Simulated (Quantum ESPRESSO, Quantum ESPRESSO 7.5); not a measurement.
# 2H-MoSe2, 2 layers, AA' stacking: a series in biaxial strain

Aim: how the results for 2H-MoSe2, 2 layers, AA' stacking change with biaxial strain.

Calculated with Quantum ESPRESSO 7.5; plane-wave DFT, PBE, GBRV ultrasoft pseudopotentials (geometry by pw.x at PBE-D3(BJ), GBRV ultrasoft).

This is a report of a sequence of runs, with most program output left out.

## (1) Set-up

The cell holds 6 atoms: 4 Se and 2 Mo. Its edges and angles: a = 3.320 Å, b = 3.320 Å, c = 25.262 Å, α = 90.0°, β = 90.0°, γ = 120.0°. It derives from MoSe2. Vacuum lies along c.

Set-up: Cell and atoms are first relaxed with a D3(BJ) correction; each strained cell is then held and the atoms relax in it. A periodic run with 15 Å of vacuum in the starting cell gives the vacuum levels, and bands follow along a path.

Members -2, -1, 0, 1 and 2 took the same steps and show in the table alone.

## (2) Relaxing cell and ions of the reference

What the set-up leaves free in this member is relaxed.

The input, ref.relax.in:

```
&control
  prefix = 'ref.relax'
  outdir = './out'
  pseudo_dir = './pseudo'
  nstep = 80
  forc_conv_thr = 0.0004
  calculation = 'vc-relax'
  etot_conv_thr = 1e-06
/
&system
  ibrav = 0
  nat = 6
  ntyp = 2
  ecutwfc = 50
  ecutrho = 250
  vdw_corr = 'grimme-d3'
  dftd3_version = 4
  occupations = 'smearing'
  smearing = 'fd'
  degauss = 0.004
/
&electrons
  conv_thr = 1e-09
  mixing_beta = 0.4
  electron_maxstep = 120
  mixing_mode = 'plain'
/
&ions
/
&cell
  cell_dofree = '2Dxy'
  press_conv_thr = 0.3
/
ATOMIC_SPECIES
  Se  78.9710  se_pbe_v1.uspp.F.UPF
  Mo  95.9500  mo_pbe_v1.uspp.F.UPF
CELL_PARAMETERS angstrom
  3.32000000000000 0.00000000000000 0.00000000000000
  -1.66000000000000 2.87520434056434 0.00000000000000
  0.00000000000000 0.00000000000000 25.26212734710064
ATOMIC_POSITIONS crystal
  Se  0.333333333300 0.666666666700 0.296887110771
  Mo  0.000000000000 0.000000000000 0.366775596903
  Se  0.333333333300 0.666666666700 0.436664083036
  Se  0.000000000000 0.000000000000 0.563335916964
  Mo  0.333333333300 0.666666666700 0.633224403097
  Se  0.000000000000 0.000000000000 0.703112889229
K_POINTS automatic
  12 12 1 0 0 0
```

On the command line:

```sh
$ OMP_NUM_THREADS=1 mpirun -n 4 pw.x -nk 4 -in ref.relax.in > ref.relax.out
```

The job ended after 19 min (4 MPI ranks of Arm Neoverse V1, shared host; peak memory 0.98 GiB; 76 min of CPU time).

The steps of the relaxation:

```tsv
step	energy less that of the first step (eV)	largest force (eV/Å)	volume (Å³)
1	0.0000	1.4887	241.14
2	-0.1971	1.0132	238.33
3	-0.3159	0.4381	235.48
4	-0.3363	0.0348	233.85
5	-0.3369	0.0545	234.19
6	-0.3375	0.0644	234.55
7	-0.3383	0.0601	235.10
8	-0.3389	0.0360	235.76
9	-0.3391	0.0382	235.88
10	-0.3394	0.0513	235.94
11	-0.3400	0.0661	235.99
12	-0.3408	0.0829	236.04
13	-0.3420	0.1014	236.10
14	-0.3437	0.1205	236.14
15	-0.3463	0.1379	236.18
16	-0.3495	0.1510	236.23
17	-0.3515	0.1411	236.17
18	-0.3527	0.1073	236.00
19	-0.3539	0.0279	235.65
20	-0.3541	0.0026	235.61
21	-0.3541	0.0002	235.64
22	-0.3532	0.0029	235.64
```

```tsv
cell as run	before	after	change
a (Å)	3.320	3.282	-1.1 %
b (Å)	3.320	3.282	-1.1 %
```

The atoms that moved most (Å, along periodic axes as changes of fractional coordinates times the final cell, across vacuum about the mean position):

```tsv
atom	dx	dy	dz	length
Se1	0.000	0.000	0.242	0.242
Se6	0.000	0.000	-0.242	0.242
Mo5	0.000	0.000	-0.150	0.150
Mo2	0.000	0.000	0.150	0.150
Se4	0.000	0.000	-0.059	0.059
Se3	0.000	0.000	0.059	0.059
```

The relaxed structure:

```xyz
6
Lattice="3.2819 0.0000 0.0000 -1.6409 2.8422 0.0000 0.0000 0.0000 25.2621" Properties=species:S:1:pos:R:3
Se    0.0000    1.8948    7.7421
Mo    0.0000    0.0000    9.4160
Se    0.0000    1.8948   11.0901
Se    0.0000    0.0000   14.1720
Mo    0.0000    1.8948   15.8461
Se    0.0000    0.0000   17.5201
```

 The last row is no step: it is a fresh SCF in the final cell with a new plane-wave basis, +1 meV from the row before.

Read from the output:

* free energy: -6170.9679 eV
* Fermi energy: 3.438 eV

## (3) Relaxation with pw.x, -4 %

The input, m0.relax.in:

```
&control
  prefix = 'm0.relax'
  outdir = './out'
  pseudo_dir = './pseudo'
  nstep = 40
  forc_conv_thr = 0.0003
  calculation = 'relax'
  tstress = .true.
/
&system
  ibrav = 0
  nat = 6
  ntyp = 2
  ecutwfc = 50
  ecutrho = 250
  vdw_corr = 'grimme-d3'
  dftd3_version = 4
  occupations = 'smearing'
  smearing = 'fd'
  degauss = 0.002
/
&electrons
  conv_thr = 1e-09
  mixing_beta = 0.4
  electron_maxstep = 120
  mixing_mode = 'plain'
/
&ions
/
ATOMIC_SPECIES
  Se  78.9710  se_pbe_v1.uspp.F.UPF
  Mo  95.9500  mo_pbe_v1.uspp.F.UPF
CELL_PARAMETERS angstrom
  3.15058509024000 0.00000000000000 0.00000000000000
  -1.57529254560000 2.72848672512000 0.00000000000000
  0.00000000000000 0.00000000000000 25.26212734700000
ATOMIC_POSITIONS crystal
  Se  0.333333333300 0.666666666700 0.306469707300
  Mo  0.000000000000 0.000000000000 0.372732722200
  Se  0.333333333300 0.666666666700 0.439001827800
  Se  0.000000000000 0.000000000000 0.560998172200
  Mo  0.333333333300 0.666666666700 0.627267277800
  Se  0.000000000000 0.000000000000 0.693530292700
K_POINTS automatic
  12 12 1 0 0 0
```

On the command line:

```sh
$ OMP_NUM_THREADS=1 mpirun -n 4 pw.x -nk 4 -in m0.relax.in > m0.relax.out
```

Elapsed: 11 min, on 4 MPI ranks; peak memory 0.87 GiB; 46 min of CPU time.

Step by step:

```tsv
step	energy less that of the first step (eV)	largest force (eV/Å)
1	0.0000	0.8862
2	-0.0510	0.5439
3	-0.0787	0.1924
4	-0.0822	0.0276
5	-0.0823	0.0239
6	-0.0824	0.0291
7	-0.0825	0.0342
8	-0.0828	0.0391
9	-0.0831	0.0438
10	-0.0835	0.0476
11	-0.0842	0.0490
12	-0.0848	0.0453
13	-0.0853	0.0311
14	-0.0854	0.0200
15	-0.0854	0.0064
```

The atoms that moved most (Å):

```tsv
atom	dx	dy	dz	length
Se6	0.000	0.000	0.106	0.106
Se1	0.000	0.000	-0.106	0.106
Mo5	0.000	0.000	0.056	0.056
Mo2	0.000	0.000	-0.056	0.056
Se3	0.000	0.000	-0.007	0.007
Se4	0.000	0.000	0.007	0.007
```

The relaxed structure:

```cif
data_structure
_symmetry_space_group_name_H-M 'P 1'
_symmetry_Int_Tables_number 1
_cell_length_a 3.1506
_cell_length_b 3.1506
_cell_length_c 25.2621
_cell_angle_alpha 90.000
_cell_angle_beta 90.000
_cell_angle_gamma 120.000
_cell_volume 217.16
loop_
_atom_site_label
_atom_site_type_symbol
_atom_site_fract_x
_atom_site_fract_y
_atom_site_fract_z
_atom_site_occupancy
Se1 Se 0.33333 0.66667 0.30228 1
Mo2 Mo 0.00000 0.00000 0.37050 1
Se3 Se 0.33333 0.66667 0.43874 1
Se4 Se 0.00000 0.00000 0.56126 1
Mo5 Mo 0.33333 0.66667 0.62950 1
Se6 Se 0.00000 0.00000 0.69772 1
```

The relaxation lowers the energy by 14 meV an atom.

Read from the output:

* free energy: -6170.6814 eV
* Fermi energy: 4.056 eV

## (4) Ground state, -4 %

The self-consistent run of this member.

Level of this step: plane-wave DFT, PBE, GBRV ultrasoft pseudopotentials (Quantum ESPRESSO 7.5).

The input, m0.scf.in:

```
&control
  prefix = 'm0.scf'
  outdir = './out'
  pseudo_dir = './pseudo'
  calculation = 'scf'
  tprnfor = .true.
/
&system
  ibrav = 0
  nat = 6
  ntyp = 2
  ecutwfc = 40
  ecutrho = 200
  occupations = 'smearing'
  smearing = 'fd'
  degauss = 0.002
  nbnd = 30
/
&electrons
  conv_thr = 1e-09
  mixing_beta = 0.4
  electron_maxstep = 120
  mixing_mode = 'plain'
/
ATOMIC_SPECIES
  Se  78.9710  se_pbe_v1.uspp.F.UPF
  Mo  95.9500  mo_pbe_v1.uspp.F.UPF
CELL_PARAMETERS angstrom
  3.15058509024000 0.00000000000000 0.00000000000000
  -1.57529254560000 2.72848672512000 0.00000000000000
  0.00000000000000 0.00000000000000 25.26212734700000
ATOMIC_POSITIONS crystal
  Se  0.333333333300 0.666666666700 0.302277329500
  Mo  0.000000000000 0.000000000000 0.370498453000
  Se  0.333333333300 0.666666666700 0.438739786200
  Se  0.000000000000 0.000000000000 0.561260213800
  Mo  0.333333333300 0.666666666700 0.629501547000
  Se  0.000000000000 0.000000000000 0.697722670500
K_POINTS automatic
  12 12 1 0 0 0
```

On the command line:

```sh
$ OMP_NUM_THREADS=1 mpirun -n 4 pw.x -nk 4 -in m0.scf.in > m0.scf.out
```

It took 42 s on 4 MPI ranks; peak memory 0.46 GiB.

Read from the output:

* free energy: -6168.1576 eV
* Fermi energy: 4.055 eV
* valence top, on the run's zero: 3.510 eV
* conduction bottom, on the run's zero: 4.608 eV
* gap by band count: 1.098 eV

## (5) Potential by pp.x, -4 %

plot_num = 11 writes the bare and Hartree potential, from which vacuum levels or, in a crystal, the mean potential are read.

The input, m0.pot.in:

```
&inputpp
  prefix = 'm0.scf'
  outdir = './out'
  filplot = 'm0.pot.dat'
  plot_num = 11
/
```

On the command line:

```sh
$ OMP_NUM_THREADS=1 mpirun -n 4 pp.x -in m0.pot.in > m0.pot.out
```

Wall time 1 s (4 MPI ranks); peak memory 0.09 GiB; 3.7 s of CPU time.

This step gave:

- slope of the potential above: 1.05e-4 eV/Å
- upper vacuum line continued to the top atoms, over the valence top: 5.067 eV
- slope of the potential below: -4.12e-5 eV/Å
- lower vacuum line continued to the bottom atoms, over the valence top: 5.067 eV
- vacuum level at the upper face over the valence top of the mesh: 5.068 eV
- vacuum level at the lower face over the valence top of the mesh: 5.068 eV

The potential energy, planar mean oscillates, so the rows of the table below give means over windows of 1 Å about each position, cut where the curve ends. Its maxima inside the range that stand out by 2 % of the span (Å: eV): 8.4: -5.00, 10.3: -4.99, 12.6: 3.98, 15.0: -4.99, 16.8: -5.00. Its minima: 7.6: -18.1, 9.4: -27.6, 11.1: -18.2, 14.2: -18.2, 15.9: -27.6, 17.7: -18.1.

Electrostatic potential energy of an electron; zero at the highest filled level of the SCF mesh. The potential energy, planar mean by z; means over each step:

z (Å), potential energy, planar mean (eV) and a bar from the least value:
```
        0        5.1 ##############################
        1        5.1 ##############################
        2        5.1 ##############################
        3        5.1 ##############################
        4        5.1 ##############################
        5        5.0 ##############################
        6        4.4 #############################
        7       -5.2 ##################
        8      -12.2 ###########
        9      -17.9 ####
       10      -12.0 ###########
       11      -14.4 ########
       12       -0.4 ########################
       13        2.3 ###########################
       14      -13.3 #########
       15       -9.0 ##############
       16      -21.7 
       17       -9.4 ##############
       18      -10.4 #############
       19        3.7 ############################
       20        5.0 ##############################
       21        5.1 ##############################
       22        5.1 ##############################
       23        5.1 ##############################
       24        5.1 ##############################
       25        5.1 ##############################
```

## (6) Bands along a path, -4 %

Bands along a path place the edges.

m0.bands.in, as its differences from the input of step 4:

```diff
@@ -1,7 +1,6 @@
 &control
-  prefix = 'm0.scf'
+  prefix = 'm0.bands'
   outdir = './out'
   pseudo_dir = './pseudo'
-  calculation = 'scf'
-  tprnfor = .true.
+  calculation = 'bands'
 /
@@ -16,6 +15,6 @@
   degauss = 0.002
-  nbnd = 30
+  nbnd = 32
 /
 &electrons
-  conv_thr = 1e-09
+  conv_thr = 1e-07
   mixing_beta = 0.4
@@ -38,3 +37,7 @@
   Se  0.000000000000 0.000000000000 0.697722670500
-K_POINTS automatic
-  12 12 1 0 0 0
+K_POINTS crystal_b
+4
+  0.0000000000 0.0000000000 0.0000000000 12
+  0.5000000000 0.0000000000 0.0000000000 12
+  0.3333333333 0.3333333333 0.0000000000 12
+  0.0000000000 0.0000000000 0.0000000000 1
```

On the command line:

```sh
$ cp -r out/m0.scf.save out/m0.bands.save
$ cp out/m0.scf.xml out/m0.bands.xml
$ OMP_NUM_THREADS=1 mpirun -n 4 pw.x -nk 4 -in m0.bands.in > m0.bands.out
```

Elapsed: 74 s, on 4 MPI ranks; peak memory 0.38 GiB; 4.9 min of CPU time.

This step gave:

| Property | Result |
| --- | --- |
| conduction bottom, on the run's zero | 4.591 eV |
| gap by band count | 1.081 eV |

Band numbers count within the set of bands kept for display. Electronic bands along the path, in eV, zero at the highest filled level of the SCF mesh; v1 is the highest filled band, c1 the lowest empty one:

```tsv
point	v4	v3	v2	v1	c1	c2	c3	c4
Γ	-0.82	-0.80	-0.80	-0.30	3.21	3.21	3.27	3.27
halfway	-1.20	-1.06	-1.04	-1.00	1.45	1.82	2.38	2.51
M	-0.95	-0.93	-0.38	-0.24	2.37	2.38	2.39	2.65
halfway	-2.35	-2.21	-0.33	-0.21	2.09	2.23	2.59	2.88
K	-2.51	-2.51	-0.13	0.00	1.89	1.95	1.95	2.42
halfway	-1.20	-1.15	-0.76	-0.66	1.10	1.58	2.31	2.36
Γ	-0.82	-0.80	-0.80	-0.30	3.21	3.21	3.27	3.27
```

Along this path the valence top lies at K and the conduction bottom between K and Γ.

## (7) Relaxation with pw.x, -3 %

Level of this step: plane-wave DFT, PBE-D3(BJ), GBRV ultrasoft pseudopotentials (Quantum ESPRESSO 7.5).

The input, m1.relax.in:

```
&control
  prefix = 'm1.relax'
  outdir = './out'
  pseudo_dir = './pseudo'
  nstep = 40
  forc_conv_thr = 0.0003
  calculation = 'relax'
  tstress = .true.
/
&system
  ibrav = 0
  nat = 6
  ntyp = 2
  ecutwfc = 50
  ecutrho = 250
  vdw_corr = 'grimme-d3'
  dftd3_version = 4
  occupations = 'smearing'
  smearing = 'fd'
  degauss = 0.002
/
&electrons
  conv_thr = 1e-09
  mixing_beta = 0.4
  electron_maxstep = 120
  mixing_mode = 'plain'
/
&ions
/
ATOMIC_SPECIES
  Se  78.9710  se_pbe_v1.uspp.F.UPF
  Mo  95.9500  mo_pbe_v1.uspp.F.UPF
CELL_PARAMETERS angstrom
  3.18340368493000 0.00000000000000 0.00000000000000
  -1.59170184295000 2.75690846184000 0.00000000000000
  0.00000000000000 0.00000000000000 25.26212734700000
ATOMIC_POSITIONS crystal
  Se  0.333333333300 0.666666666700 0.306469707300
  Mo  0.000000000000 0.000000000000 0.372732722200
  Se  0.333333333300 0.666666666700 0.439001827800
  Se  0.000000000000 0.000000000000 0.560998172200
  Mo  0.333333333300 0.666666666700 0.627267277800
  Se  0.000000000000 0.000000000000 0.693530292700
K_POINTS automatic
  12 12 1 0 0 0
```

On the command line:

```sh
$ OMP_NUM_THREADS=1 mpirun -n 4 pw.x -nk 4 -in m1.relax.in > m1.relax.out
```

Elapsed: 12 min, on 4 MPI ranks; peak memory 0.91 GiB; 48 min of CPU time.

Relaxation path:

```tsv
step	energy less that of the first step (eV)	largest force (eV/Å)
1	0.0000	0.6413
2	-0.0270	0.4015
3	-0.0421	0.1517
4	-0.0444	0.0187
5	-0.0444	0.0165
6	-0.0444	0.0196
7	-0.0445	0.0225
8	-0.0446	0.0252
9	-0.0448	0.0277
10	-0.0450	0.0297
11	-0.0453	0.0304
12	-0.0456	0.0291
13	-0.0460	0.0227
14	-0.0460	0.0138
15	-0.0461	0.0079
16	-0.0461	0.0023
```

The atoms that moved most (Å):

```tsv
atom	dx	dy	dz	length
Se1	0.000	0.000	-0.078	0.078
Se6	0.000	0.000	0.078	0.078
Mo5	0.000	0.000	0.042	0.042
Mo2	0.000	0.000	-0.042	0.042
```

The relaxation lowers the energy by 8 meV an atom.

Read from the output:

| Quantity | Value |
| --- | --- |
| free energy | -6170.8100 eV |
| Fermi energy | 3.865 eV |

## (8) SCF with pw.x, -3 %

Level of this step: plane-wave DFT, PBE, GBRV ultrasoft pseudopotentials (Quantum ESPRESSO 7.5).

The input, m1.scf.in:

```
&control
  prefix = 'm1.scf'
  outdir = './out'
  pseudo_dir = './pseudo'
  calculation = 'scf'
  tprnfor = .true.
/
&system
  ibrav = 0
  nat = 6
  ntyp = 2
  ecutwfc = 40
  ecutrho = 200
  occupations = 'smearing'
  smearing = 'fd'
  degauss = 0.002
  nbnd = 30
/
&electrons
  conv_thr = 1e-09
  mixing_beta = 0.4
  electron_maxstep = 120
  mixing_mode = 'plain'
/
ATOMIC_SPECIES
  Se  78.9710  se_pbe_v1.uspp.F.UPF
  Mo  95.9500  mo_pbe_v1.uspp.F.UPF
CELL_PARAMETERS angstrom
  3.18340368493000 0.00000000000000 0.00000000000000
  -1.59170184295000 2.75690846184000 0.00000000000000
  0.00000000000000 0.00000000000000 25.26212734700000
ATOMIC_POSITIONS crystal
  Se  0.333333333300 0.666666666700 0.303374559200
  Mo  0.000000000000 0.000000000000 0.371082709700
  Se  0.333333333300 0.666666666700 0.438805793100
  Se  0.000000000000 0.000000000000 0.561194206900
  Mo  0.333333333300 0.666666666700 0.628917290300
  Se  0.000000000000 0.000000000000 0.696625440800
K_POINTS automatic
  12 12 1 0 0 0
```

On the command line:

```sh
$ OMP_NUM_THREADS=1 mpirun -n 4 pw.x -nk 4 -in m1.scf.in > m1.scf.out
```

Wall time 52 s (4 MPI ranks); peak memory 0.61 GiB; 3.5 min of CPU time.

Numbers from this step:

| Item | Value |
| --- | --- |
| free energy | -6168.3264 eV |
| Fermi energy | 3.846 eV |
| valence top, on the run's zero | 3.314 eV |
| conduction bottom, on the run's zero | 4.471 eV |
| gap by band count | 1.157 eV |

## (9) Relaxing the ions, 3 %

Level of this step: plane-wave DFT, PBE-D3(BJ), GBRV ultrasoft pseudopotentials (Quantum ESPRESSO 7.5).

The input, m7.relax.in:

```
&control
  prefix = 'm7.relax'
  outdir = './out'
  pseudo_dir = './pseudo'
  nstep = 40
  forc_conv_thr = 0.0003
  calculation = 'relax'
  tstress = .true.
/
&system
  ibrav = 0
  nat = 6
  ntyp = 2
  ecutwfc = 50
  ecutrho = 250
  vdw_corr = 'grimme-d3'
  dftd3_version = 4
  occupations = 'smearing'
  smearing = 'fd'
  degauss = 0.002
/
&electrons
  conv_thr = 1e-09
  mixing_beta = 0.4
  electron_maxstep = 120
  mixing_mode = 'plain'
/
&ions
/
ATOMIC_SPECIES
  Se  78.9710  se_pbe_v1.uspp.F.UPF
  Mo  95.9500  mo_pbe_v1.uspp.F.UPF
CELL_PARAMETERS angstrom
  3.38031525307000 0.00000000000000 0.00000000000000
  -1.69015762705000 2.92743888216000 0.00000000000000
  0.00000000000000 0.00000000000000 25.26212734700000
ATOMIC_POSITIONS crystal
  Se  0.333333333300 0.666666666700 0.306469707300
  Mo  0.000000000000 0.000000000000 0.372732722200
  Se  0.333333333300 0.666666666700 0.439001827800
  Se  0.000000000000 0.000000000000 0.560998172200
  Mo  0.333333333300 0.666666666700 0.627267277800
  Se  0.000000000000 0.000000000000 0.693530292700
K_POINTS automatic
  12 12 1 0 0 0
```

On the command line:

```sh
$ OMP_NUM_THREADS=1 mpirun -n 4 pw.x -nk 4 -in m7.relax.in > m7.relax.out
```

Run time: 14 min. Hardware: 4 MPI ranks; peak memory 0.99 GiB.

Step by step:

```tsv
step	energy less that of the first step (eV)	largest force (eV/Å)
1	0.0000	0.5173
2	-0.0182	0.3576
3	-0.0302	0.1795
4	-0.0339	0.0169
5	-0.0339	0.0117
6	-0.0339	0.0139
7	-0.0340	0.0172
8	-0.0340	0.0206
9	-0.0341	0.0242
10	-0.0343	0.0278
11	-0.0345	0.0314
12	-0.0347	0.0334
13	-0.0350	0.0315
14	-0.0351	0.0230
15	-0.0351	0.0146
16	-0.0351	0.0035
```

The atoms that moved most (Å):

```tsv
atom	dx	dy	dz	length
Se6	0.000	0.000	-0.072	0.072
Se1	0.000	0.000	0.072	0.072
Mo2	0.000	0.000	0.038	0.038
Mo5	0.000	0.000	-0.038	0.038
Se3	0.000	0.000	0.005	0.005
Se4	0.000	0.000	-0.005	0.005
```

Final coordinates:

```xyz
6
Lattice="3.3803 0.0000 0.0000 -1.6902 2.9274 0.0000 0.0000 0.0000 25.2621" Properties=species:S:1:pos:R:3
Se    0.0000    1.9516    7.8137
Mo    0.0000    0.0000    9.4544
Se    0.0000    1.9516   11.0952
Se    0.0000    0.0000   14.1669
Mo    0.0000    1.9516   15.8077
Se    0.0000    0.0000   17.4485
```

The relaxation lowers the energy by 6 meV an atom.

Numbers from this step:

- free energy: -6170.8308 eV
- Fermi energy: 2.996 eV

[end of part 1 of 2]

[Logs are printed without paths, hosts, clocks, repeated set-up lines and the standing remarks that a program may print on its own settings, such as how far it seeks lower states.]

[Hosts, paths, dates, database ids (printed as entryN), source tags and the programs' standing remarks are cut or masked in the printed files.]

[Maps of the electrostatic potential energy from the unnamed code leave out the sawtooth potential of an applied field or a dipole correction, so their vacuum need not be flat; planar profiles and work functions include it.]
